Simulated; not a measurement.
# Photoemission of amorphous SiO, part 2 of 3

How wide do site differences make the core lines of amorphous SiO?

DFT, LDA, plane-wave PAW, default files, scalar-relativistic.

So far. Step 5 (Dynamics at 300 K): Beyond half the shortest lattice vector, 4.0 Å, g(r) counts periodic images.

## Step 6: Relaxing the atoms

The quenched cell is relaxed to a local minimum.

Input file input.yaml:

```yaml
crystal:
  lattice:
    - [7.9933902033, 0.0, 0.0]
    - [0.0, 7.9933902033, 0.0]
    - [0.0, 0.0, 7.9933902033]
  atoms:
    - { symbol: Si, position: [0.0934127393, 0.6100706038, 0.7785783413] }
    - { symbol: Si, position: [0.784038229, 0.0762727071, 0.425830724] }
    - { symbol: Si, position: [0.5402247569, 0.3472124483, 0.7802402936] }
    - { symbol: Si, position: [0.1497806935, 0.3697186397, 0.1408245359] }
    - { symbol: Si, position: [0.524266278, 0.6870816748, 0.634872599] }
    - { symbol: Si, position: [0.8766791806, 0.210480082, -0.1183054969] }
    - { symbol: Si, position: [1.073613549, 0.7744763578, 0.1669128404] }
    - { symbol: Si, position: [1.078834989, 0.0234381696, 0.3581472837] }
[... 18 atom lines left out ...]
    - { symbol: O, position: [0.6897714216, 0.5994159527, 0.5177342831] }
    - { symbol: O, position: [0.6952378878, 0.6840427093, 0.1570508218] }
    - { symbol: O, position: [0.4213597368, 0.517327751, 0.7019397649] }
    - { symbol: O, position: [1.1376903848, 0.5668064992, 0.2047035238] }
kpoints:
  mp_grid: { grid: [2, 2, 2] }
scf:
  occupations: { method: fermi_dirac, width: 0.03 }
  n_extra_bands: 23
hamiltonian:
  xc: lda
  pseudopotentials: { kind: paw }
output:
  forces: true
relax:
  f_tol: 0.05
  max_steps: 60
```

Run with:

```bash
> dft run input.yaml --threads 3 --pin off --max-ram 8192MiB --backend cpu --events-out ev --progress --plain --runs-dir out
```

Run time: 2.1 min. Hardware: 3 threads of Intel Xeon at 2.80GHz (Skylake/Cascade Lake), shared host; peak memory 1.2 GiB.

The steps of the relaxation (22 of 27):

| step | energy less that of the first step (eV) | largest force component (eV/Å) |
| --- | --- | --- |
| 1 | 0.0000 | 2.4605 |
| 2 | -0.9608 | 1.5475 |
| 3 | -1.5089 | 1.1416 |
| 5 | -1.9637 | 0.3890 |
| 6 | -2.0395 | 0.3010 |
| 7 | -2.1122 | 0.2800 |
| 8 | -2.1910 | 0.2596 |
| 10 | -2.2503 | 0.2089 |
| 11 | -2.2615 | 0.1363 |
| 12 | -2.2139 | 0.4869 |
| 13 | -2.2811 | 0.0865 |
| 15 | -2.2964 | 0.1808 |
| 16 | -2.3054 | 0.1314 |
| 17 | -2.3132 | 0.1213 |
| 18 | -2.3211 | 0.2000 |
| 20 | -2.3361 | 0.1858 |
| 21 | -2.3430 | 0.1214 |
| 22 | -2.3482 | 0.0984 |
| 23 | -2.3533 | 0.0908 |
| 25 | -2.3580 | 0.0570 |
| 26 | -2.3587 | 0.0523 |
| 27 | -2.3591 | 0.0346 |

Relaxation step 12 was tried and not accepted.

The atoms that moved most (Å):

| atom | dx | dy | dz | length |
| --- | --- | --- | --- | --- |
| O28 | 0.751 | 0.441 | -1.042 | 1.357 |
| O27 | -1.025 | -0.441 | -0.256 | 1.145 |
| O20 | 0.099 | 0.324 | 0.948 | 1.006 |
| Si6 | 0.843 | 0.406 | 0.366 | 1.005 |
| Si10 | 0.561 | 0.348 | -0.689 | 0.954 |
| Si1 | -0.844 | -0.401 | -0.099 | 0.940 |
| O30 | 0.473 | 0.031 | 0.787 | 0.919 |
| O16 | -0.814 | -0.128 | -0.332 | 0.889 |

This step gave:

```
free energy       : -17467.6344 eV
Fermi energy      : 4.674 eV
gap by band count : 1.111 eV
```

The relaxation ends 79 meV an atom lower, with a largest force component of 0.035 eV/Å.

## Step 7: Valence states

The base run gives the projected DOS, from which the spectra are built.

Input file input.yaml:

```yaml
crystal:
  lattice:
    - [7.9933902033, 0.0, 0.0]
    - [0.0, 7.9933902033, 0.0]
    - [0.0, 0.0, 7.9933902033]
  atoms:
    - { symbol: Si, position: [-0.0121912543, 0.5598740951, 0.766156001] }
    - { symbol: Si, position: [0.8103654333, 0.080528993, 0.3453916216] }
    - { symbol: Si, position: [0.4928881988, 0.3521221415, 0.7932691308] }
    - { symbol: Si, position: [0.198587059, 0.3813503096, 0.2267610823] }
    - { symbol: Si, position: [0.4437234328, 0.6526606384, 0.6215424284] }
    - { symbol: Si, position: [0.9821908698, 0.2612846459, -0.0725457261] }
    - { symbol: Si, position: [1.1480499794, 0.7749854429, 0.2492340383] }
    - { symbol: Si, position: [1.0998559772, 0.0410122746, 0.3919191362] }
[... 18 atom lines left out ...]
    - { symbol: O, position: [0.5615085057, 0.5441918093, 0.4857148037] }
    - { symbol: O, position: [0.7891390048, 0.7391887683, 0.0267410851] }
    - { symbol: O, position: [0.354380947, 0.4957626817, 0.7306277035] }
    - { symbol: O, position: [1.1969032629, 0.5707086093, 0.303183963] }
kpoints:
  mp_grid: { grid: [2, 2, 2] }
scf:
  occupations: { method: fermi_dirac, width: 0.03 }
  n_extra_bands: 25
hamiltonian:
  xc: lda
  pseudopotentials: { kind: paw }
output:
  forces: true
  stress: true
  efg: { contact_densities: true }
  dos:
    projected:
      site_lists:
        Si: [0, 1, 2, 3, 4, 5, 6, 7, 8, 9, 10, 11, 12, 13, 14]
        O: [15, 16, 17, 18, 19, 20, 21, 22, 23, 24, 25, 26, 27, 28, 29]
    de: 0.05
    e_range: [-30, 12]
    method: { smearing: { sigma: 0.15, scheme: gaussian } }
  write_density: true
  write_potential: true
  elf: true
  volumetric_format: npy
```

The job ended after 13 s (3 threads; peak memory 1.2 GiB; 36 s of CPU time).

A gap read on the k-mesh alone can miss the band edges.

Numbers from this step:

* pressure: -2.196 GPa
* gap on the k-mesh: 1.111 eV
* zero of energy: valence-band maximum
* share of occupied states in no projected shell: 0.0139 of the occupied states in the window

The DOS has structure finer than the step of the table below, so its rows give means over 2 eV, whole bins alone (the curve runs from -24.3 to 5.48 eV). Peaks (eV: height): total -20.8: 18.2, -20.0: 26.7, -4.3: 25.1, 5.3: 14.9; O 2p -10.9: 4.82, -8.8: 6.15, -7.2: 9.11, -4.1: 21.4; Si 3p 1.8: 7.11, 3.4: 7.02, 4.4: 7.03, 5.3: 7.14; Si 3s -20.8: 2.46, -10.9: 3.14, -10.0: 2.60, -2.7: 2.55; O 2s -22.4: 4.13, -21.2: 8.96, -20.8: 13.0, -20.0: 20.5.

DOS against E, zero at the valence-band maximum; means over each step; values in states/eV/cell:

| E (eV) | total | O 2p | Si 3p | Si 3s | O 2s |
| --- | --- | --- | --- | --- | --- |
| -22 | 3.10 | 0.0707 | 0.422 | 0.532 | 2.05 |
| -20 | 11.9 | 0.125 | 1.92 | 0.817 | 8.96 |
| -18 | 0 | 0 | 0 | 0 | 0 |
| -16 | 0 | 0 | 0 | 0 | 0 |
| -14 | 0 | 0 | 0 | 0 | 0 |
| -12 | 2.28 | 1.21 | 0.177 | 0.824 | 0.0516 |
| -10 | 7.26 | 4.13 | 0.861 | 2.03 | 0.171 |
| -8 | 9.49 | 6.11 | 2.16 | 0.832 | 0.273 |
| -6 | 13.8 | 9.51 | 2.96 | 0.760 | 0.326 |
| -4 | 17.9 | 14.3 | 1.92 | 1.05 | 0.233 |
| -2 | 6.08 | 2.20 | 2.66 | 0.958 | 0.0818 |
| 0 | 3.34 | 0.564 | 2.00 | 0.569 | 0.0687 |
| 2 | 8.08 | 0.797 | 5.06 | 1.10 | 0.449 |
| 4 | 10.7 | 0.947 | 5.69 | 1.36 | 0.602 |

Sums over each group's atoms; a table of it gives point samples, which can step over narrow peaks. DOS of the group against E, zero at the valence-band maximum; values in states/eV:

| E (eV) | O: O 2p | Si: Si 3p | Si: Si 3s | O: O 2s |
| --- | --- | --- | --- | --- |
| -24 | 0 | 0 | 0 | 0 |
| -22 | 0.00500 | 0.0259 | 0.0387 | 0.118 |
| -20 | 0.214 | 4.15 | 1.05 | 18.6 |
| -18 | 0 | 0 | 0 | 0 |
| -16 | 0 | 0 | 0 | 0 |
| -14 | 0 | 0 | 0 | 0 |
| -12 | 0.163 | 0.0278 | 0.101 | 0.00682 |
| -10 | 3.93 | 0.921 | 2.21 | 0.202 |
| -8 | 7.01 | 2.58 | 0.871 | 0.272 |
| -6 | 9.78 | 3.75 | 0.943 | 0.386 |
| -4 | 18.8 | 1.68 | 0.901 | 0.231 |
| -2 | 2.62 | 4.25 | 1.08 | 0.120 |
| 0 | 0.853 | 2.75 | 1.43 | 0.108 |
| 2 | 0.874 | 4.88 | 0.884 | 0.371 |
| 4 | 0.733 | 4.92 | 1.02 | 0.506 |

Simulated valence spectra by photon energy, shown to 13 eV, since a deeper line would dwarf them at some energies; the 100 % can be that line's tail at the edge; this run's widths, added to any smearing of the DOS itself: Gaussian 0.15 eV, Lorentzian 0.05 eV. The intensity by binding energy, zero at the valence-band maximum; values in % of the maximum within 13 eV:

| binding energy (eV) | 21.2 eV | 100 eV | 1486.7 eV | 9251.7 eV |
| --- | --- | --- | --- | --- |
| -1 | 0.120 | 0.157 | 0.479 | 0.377 |
| 0 | 5.36 | 9.67 | 55.5 | 50.1 |
| 1 | 6.05 | 8.92 | 24.2 | 15.1 |
| 2 | 13.8 | 18.7 | 54.0 | 40.1 |
| 3 | 22.3 | 25.7 | 67.6 | 58.1 |
| 4 | 89.0 | 88.6 | 77.4 | 40.1 |
| 5 | 74.9 | 76.2 | 74.9 | 38.4 |
| 6 | 48.8 | 53.0 | 77.3 | 46.5 |
| 7 | 24.5 | 26.6 | 35.9 | 19.6 |
| 8 | 34.8 | 37.9 | 60.3 | 39.6 |
| 9 | 28.7 | 32.0 | 74.7 | 61.7 |
| 10 | 20.4 | 23.8 | 84.3 | 80.2 |
| 11 | 21.1 | 25.0 | 98.2 | 98.4 |
| 12 | - | 1.24 | 4.58 | 4.42 |

Maxima picked by a test of local sharpness, so broad peaks and shoulders can be missing; peaks within 0.45 eV of a curve's cut are left out. Valence peaks, by row, the first 40 of 55 rows:

| photon energy (eV) | binding energy (eV) | height (% of the maximum within 13 eV) | main shell | its share (%) |
| --- | --- | --- | --- | --- |
| 21.2 | 10.04 | 21.35 | O 2p | 95.11 |
| 21.2 | 9.34 | 29.09 | O 2p | 96.29 |
| 21.2 | 8.89 | 29.7 | O 2p | 96.89 |
| 21.2 | 7.94 | 36.01 | O 2p | 97.26 |
| 21.2 | 7.24 | 40.41 | O 2p | 97.57 |
| 21.2 | 6.79 | 24.44 | O 2p | 96.73 |
| 21.2 | 5.99 | 49.03 | O 2p | 97.39 |
| 21.2 | 5.44 | 66.71 | O 2p | 98.36 |
| 21.2 | 4.79 | 85.18 | O 2p | 98.89 |
| 21.2 | 4.24 | 100 | O 2p | 99.16 |
| 21.2 | 2.74 | 24.57 | O 2p | 93.75 |
| 21.2 | 2.09 | 14.18 | O 2p | 90.34 |
| 21.2 | 0.2904 | 8.071 | O 2p | 79.78 |
| 100 | 21.19 | 42.45 | O 2s | 87.67 |
| 100 | 20.79 | 61.18 | O 2s | 89.63 |
| 100 | 19.99 | 98.98 | O 2s | 92.65 |
| 100 | 10.94 | 25.92 | O 2p | 78.74 |
| 100 | 9.34 | 32.22 | O 2p | 83.09 |
| 100 | 8.89 | 33.02 | O 2p | 83.26 |
| 100 | 7.94 | 39.1 | O 2p | 85.56 |
| 100 | 7.24 | 43.64 | O 2p | 86.3 |
| 100 | 6.79 | 27.1 | O 2p | 83.33 |
| 100 | 5.99 | 53.2 | O 2p | 85.75 |
| 100 | 5.44 | 69.44 | O 2p | 90.27 |
| 100 | 4.79 | 86.25 | O 2p | 93.29 |
| 100 | 4.24 | 100 | O 2p | 94.72 |
| 100 | 2.74 | 29.36 | O 2p | 74.94 |
| 1487 | 22.39 | 202.8 | O 2s | 83.24 |
| 1487 | 21.19 | 426.8 | O 2s | 87.59 |
| 1487 | 20.79 | 615.7 | O 2s | 89.45 |
| 1487 | 19.99 | 964.7 | O 2s | 95.48 |
| 1487 | 10.94 | 100 | Si 3s | 81.99 |
| 1487 | 10.04 | 88.1 | Si 3s | 74.77 |
| 1487 | 9.39 | 85.87 | Si 3s | 71.73 |
| 1487 | 8.94 | 75.5 | Si 3s | 57.89 |
| 1487 | 6.09 | 78.23 | Si 3s | 34.99 |
| 1487 | 5.54 | 81.3 | O 2p | 31.31 |
| 1487 | 4.79 | 81.9 | O 2p | 41.31 |
| 1487 | 4.39 | 92.53 | O 2p | 42.08 |
| 1487 | 2.74 | 88.57 | Si 3s | 70.22 |

The intensity has structure finer than the step of the table below, so its rows give means over 1 eV, whole bins alone (the curve runs from -24.3 to 1.38 eV). Peaks (eV: height): Si K-beta -20.0: 80.0, -6.0: 97.3, -2.0: 94.4, -0.4: 99.9; Si K-beta, E along x -7.8: 81.0, -5.6: 104, -2.1: 98.7, -0.4: 84.9; Si K-beta, E along y -20.0: 93.6, -6.0: 91.6, -1.9: 79.6, -0.4: 108; Si K-beta, E along z -20.0: 80.1, -6.1: 99.0, -1.9: 107, -0.5: 109; Si L2,3 -10.9: 98.7, -10.0: 77.9, -9.4: 74.3, -2.7: 73.5.

Shapes are the site's partial DOS without matrix elements, which overweights lines from ligand s bands. Table of intensity by emission energy less the core level's binding energy, zero at the valence-band maximum; means over each step; 7 of 9 lines; values in % of the unpolarised maximum:

| emission energy less the core level's binding energy (eV) | Si K-beta | Si K-beta, E along x | Si K-beta, E along y | Si K-beta, E along z | Si L2,3 | O K | O K, E along x |
| --- | --- | --- | --- | --- | --- | --- | --- |
| -23 | 4.40 | 3.80 | 5.56 | 3.83 | 2.75 | 0.114 | 0.144 |
| -22 | 11.5 | 10.1 | 14.1 | 10.5 | 11.9 | 0.294 | 0.375 |
| -21 | 39.8 | 41.9 | 39.2 | 38.3 | 48.4 | 0.860 | 0.939 |
| -20 | 66.1 | 57.5 | 73.8 | 66.9 | 26.9 | 0.820 | 0.639 |
| -19 | 13.7 | 12.0 | 14.8 | 14.3 | 0.291 | 0.129 | 0.113 |
| -18 | 2.85 | 2.62 | 3.06 | 2.89 | 0.0411 | 0.0868 | 0.0841 |
| -17 | 1.57 | 1.49 | 1.63 | 1.57 | 0.0296 | 0.100 | 0.0976 |
| -16 | 1.22 | 1.21 | 1.24 | 1.23 | 0.0291 | 0.125 | 0.122 |
| -15 | 1.19 | 1.21 | 1.17 | 1.20 | 0.0355 | 0.167 | 0.161 |
| -14 | 1.39 | 1.43 | 1.33 | 1.40 | 0.0533 | 0.243 | 0.233 |
| -13 | 2.02 | 2.10 | 1.87 | 2.08 | 0.113 | 0.442 | 0.418 |
| -12 | 6.53 | 6.56 | 5.57 | 7.44 | 17.6 | 4.80 | 4.50 |
| -11 | 15.8 | 16.4 | 14.2 | 16.9 | 77.7 | 17.6 | 15.8 |
| -10 | 26.4 | 29.3 | 24.6 | 25.2 | 63.4 | 18.9 | 16.9 |
| -9 | 43.7 | 49.8 | 39.4 | 42.0 | 53.1 | 27.8 | 26.2 |
| -8 | 64.7 | 73.1 | 57.6 | 63.3 | 25.3 | 30.6 | 28.3 |
| -7 | 76.1 | 70.7 | 76.3 | 81.5 | 18.5 | 31.6 | 32.1 |
| -6 | 92.7 | 97.3 | 88.8 | 91.9 | 29.1 | 50.2 | 50.7 |
| -5 | 79.0 | 92.2 | 78.1 | 66.5 | 27.4 | 78.0 | 79.1 |
| -4 | 57.4 | 67.1 | 59.4 | 45.8 | 32.5 | 82.4 | 90.3 |
| -3 | 65.9 | 80.2 | 56.5 | 60.8 | 53.9 | 26.8 | 26.4 |
| -2 | 83.0 | 86.1 | 70.4 | 92.5 | 28.5 | 11.3 | 11.5 |
| -1 | 75.9 | 68.2 | 67.6 | 91.7 | 10.9 | 4.99 | 4.77 |
| 0 | 64.4 | 55.7 | 69.5 | 68.0 | 31.7 | 3.90 | 3.99 |

Sums over each group's atoms; left-over states aren't shared out by site. Site centres, by row:

| group | element | shell | occupied states | centre of occupied part (eV) | centre up to the window's top (eV) |
| --- | --- | --- | --- | --- | --- |
| Si | Si | 3s | 16.72 | -9.06 | -5.952 |
| Si | Si | 3p | 30.05 | -7.118 | -2.341 |
| O | O | 2s | 24.43 | -19.05 | -16.97 |
| O | O | 2p | 76.52 | -5.956 | -5.48 |

Window up to 5.5 eV. Shell moments, by row:

| element | shell | occupied states an atom | centre of occupied part (eV) | rms width of occupied part (eV) | centre up to the window's top (eV) | rms width up to the window's top (eV) |
| --- | --- | --- | --- | --- | --- | --- |
| O | 2s | 1.629 | -19.05 | 4.345 | -16.97 | 7.733 |
| O | 2p | 5.102 | -5.956 | 2.653 | -5.48 | 3.315 |
| Si | 3s | 1.114 | -9.06 | 6.21 | -5.952 | 7.625 |
| Si | 3p | 2.003 | -7.118 | 6.357 | -2.341 | 7.069 |

Valence density in the bc plane at fractional x = 0.193, with atoms of Si and O within 0.2 Å of it. It is the smooth field of the valence electrons, not physical close to the nuclei.

Values in e/Å³, 12 rows by 16 columns, each cell a mean:
```
0.1 0.0 0.0 0.0 0.0 0.0 0.0 0.0 0.0 0.0 0.0 0.0 0.2 0.5 0.7 0.3
0.1 0.0 0.0 0.0 0.0 0.0 0.0 0.0 0.0 0.0 0.0 0.1 0.3 1.3 1.9 0.7
0.1 0.0 0.0 0.0 0.0 0.0 0.0 0.1 0.1 0.1 0.1 0.2 0.3 0.7 0.8 0.3
0.5 0.2 0.0 0.0 0.0 0.0 0.0 0.1 0.1 0.1 0.2 0.3 0.2 0.1 0.4 0.6
3.2 0.8 0.1 0.0 0.0 0.0 0.0 0.0 0.0 0.0 0.1 0.3 0.3 0.3 0.9 2.7
1.9 0.6 0.1 0.1 0.1 0.0 0.0 0.0 0.0 0.0 0.0 0.1 0.1 0.2 0.4 1.5
0.4 0.3 0.6 1.4 0.9 0.2 0.1 0.1 0.1 0.2 0.1 0.1 0.1 0.1 0.2 0.3
0.3 0.4 1.9 5.6 3.9 0.8 0.2 0.4 1.9 3.2 1.1 0.3 0.2 0.3 0.3 0.3
0.2 0.2 0.7 1.9 1.6 0.6 0.2 0.8 3.4 5.5 2.0 0.5 0.2 0.4 0.4 0.3
0.1 0.1 0.1 0.2 0.3 0.2 0.2 0.4 0.6 0.8 0.4 0.3 0.4 0.5 0.3 0.1
0.0 0.0 0.0 0.1 0.1 0.3 0.3 0.2 0.1 0.1 0.1 0.2 0.3 0.4 0.3 0.1
0.0 0.0 0.0 0.0 0.1 0.1 0.1 0.1 0.0 0.0 0.0 0.1 0.1 0.2 0.2 0.1
```
Columns run along b (8.0 Å), rows up along c (8.0 Å). Atoms in or near the plane, at fractional coordinates: Si at (0.38, 0.23), Si at (0.82, 0.68), O at (0.22, 0.36), O at (0.57, 0.30).

Electrostatic potential energy in the bc plane at fractional x = 0.193, with atoms of Si and O within 0.2 Å of it. With pseudopotentials it is smooth inside the atoms' cores, unlike the true potential.

Values in eV, 12 rows by 16 columns, each cell a mean:
```
  8   9   8   8   7   7   8   8   8   8   8   8   7   4   2   7
  9   9   9   9   8   8   8   8   8   8   8   7   5  -7 -17   3
  9  10  10   9   9   9   9   8   8   7   6   2 -12 -19  -8   4
  5   9  10  10   9   9   9   8   8   7   5  -8 -45 -50 -30  -2
-27   1   9   9   9   9   9   9   8   8   6  -2 -28 -36 -17 -25
-15   2   7   9   9   9   9   9   9   8   8   6   2   1   2 -10
-10  -8  -1  -7  -1   7   8   8   8   8   8   7   6   6   5   0
-14 -12 -16 -43 -33  -4  -2   1 -13 -24  -5  -1  -7  -2   4  -1
  1   2   0 -14 -17 -34 -42 -23 -32 -43 -19 -24 -45 -30  -1   4
  7   7   7   5  -8 -41 -48 -29  -2  -1   1 -17 -35 -22   1   6
  7   8   8   6   2  -6 -11  -3   5   7   6   3   0   1   4   6
  7   8   8   7   7   6   6   7   8   8   8   7   6   4   3   5
```
Columns run along b (8.0 Å; values clipped at the 3rd and 97th percentile), rows up along c (8.0 Å). Atoms in or near the plane, at fractional coordinates: Si at (0.38, 0.23), Si at (0.82, 0.68), O at (0.22, 0.36), O at (0.57, 0.30).

ELF in the bc plane at fractional x = 0.193, with atoms of Si and O within 0.2 Å of it. It is the smooth field of the valence electrons, not physical close to the nuclei.

Values, 12 rows by 16 columns, each cell a mean:
```
0.17 0.03 0.16 0.25 0.14 0.06 0.02 0.01 0.01 0.01 0.01 0.05 0.28 0.55 0.64 0.51
0.29 0.03 0.18 0.39 0.28 0.09 0.02 0.03 0.04 0.05 0.04 0.10 0.47 0.78 0.82 0.75
0.08 0.02 0.04 0.14 0.12 0.04 0.03 0.09 0.10 0.08 0.19 0.35 0.38 0.61 0.64 0.36
0.54 0.47 0.14 0.02 0.01 0.01 0.06 0.14 0.11 0.09 0.39 0.72 0.41 0.23 0.28 0.46
0.79 0.80 0.34 0.03 0.01 0.00 0.02 0.05 0.04 0.06 0.36 0.73 0.55 0.29 0.69 0.78
0.78 0.59 0.13 0.15 0.24 0.10 0.01 0.01 0.02 0.02 0.10 0.29 0.33 0.24 0.47 0.72
0.41 0.26 0.51 0.75 0.77 0.51 0.08 0.13 0.42 0.45 0.22 0.09 0.19 0.27 0.29 0.40
0.45 0.47 0.79 0.55 0.72 0.70 0.22 0.49 0.78 0.76 0.70 0.37 0.52 0.83 0.85 0.80
0.51 0.33 0.63 0.74 0.77 0.51 0.18 0.64 0.73 0.55 0.79 0.50 0.26 0.59 0.76 0.72
0.16 0.08 0.15 0.25 0.28 0.17 0.19 0.32 0.62 0.63 0.50 0.38 0.57 0.71 0.59 0.32
0.12 0.03 0.02 0.06 0.20 0.33 0.33 0.23 0.14 0.12 0.16 0.51 0.84 0.87 0.73 0.41
0.08 0.03 0.04 0.06 0.09 0.13 0.14 0.09 0.03 0.01 0.05 0.19 0.35 0.38 0.33 0.21
```
Columns run along b (8.0 Å), rows up along c (8.0 Å). Atoms in or near the plane, at fractional coordinates: Si at (0.38, 0.23), Si at (0.82, 0.68), O at (0.22, 0.36), O at (0.57, 0.30).

The spectra weight each projected shell by its atomic cross section (Dirac–Hartree–Slater) and angular factor, for linear light with the analyser at 30° from the polarisation. Broadening, on top of any smearing of the DOS itself: a Gaussian of 0.15 eV and a Lorentzian of 0.05 eV plus 0 times the binding energy (full widths), Fermi edge at 77 K. Curves are cut 10 eV under the photon energy, above any shell that the free atom's threshold puts out of reach, or at the lower edge of the window: 11.2 eV at 21.2 eV, 24.3 eV at 100 eV, 24.3 eV at 1486.7 eV and 24.3 eV at 9251.7 eV. Dipole terms alone, which is rough above 3 keV; no background, satellites or final-state effects.

How the area divides among the shells (%):

| shell | 21.2 eV | 100 eV | 1486.7 eV | 9251.7 eV |
| --- | --- | --- | --- | --- |
| O 2s | 0.0 | 22.6 | 62.7 | 58.2 |
| O 2p | 97.1 | 66.4 | 7.7 | 1.0 |
| Si 3s | 1.2 | 4.5 | 24.4 | 39.8 |
| Si 3p | 1.7 | 6.5 | 5.2 | 1.1 |

The largest force component on a free atom is 0.035 eV/Å, a little over the usual target of 0.03 eV/Å.

[end of part 2 of 3]

[Logs are printed without paths, hosts, clocks, repeated set-up lines and the standing remarks that a program may print on its own settings, such as how far it seeks lower states.]

[Hosts, paths, dates, database ids (printed as entryN), source tags and the programs' standing remarks are cut or masked in the printed files.]

[Maps of the electrostatic potential energy from the program leave out the sawtooth potential of an applied field or a dipole correction, so their vacuum need not be flat; work functions include it.]
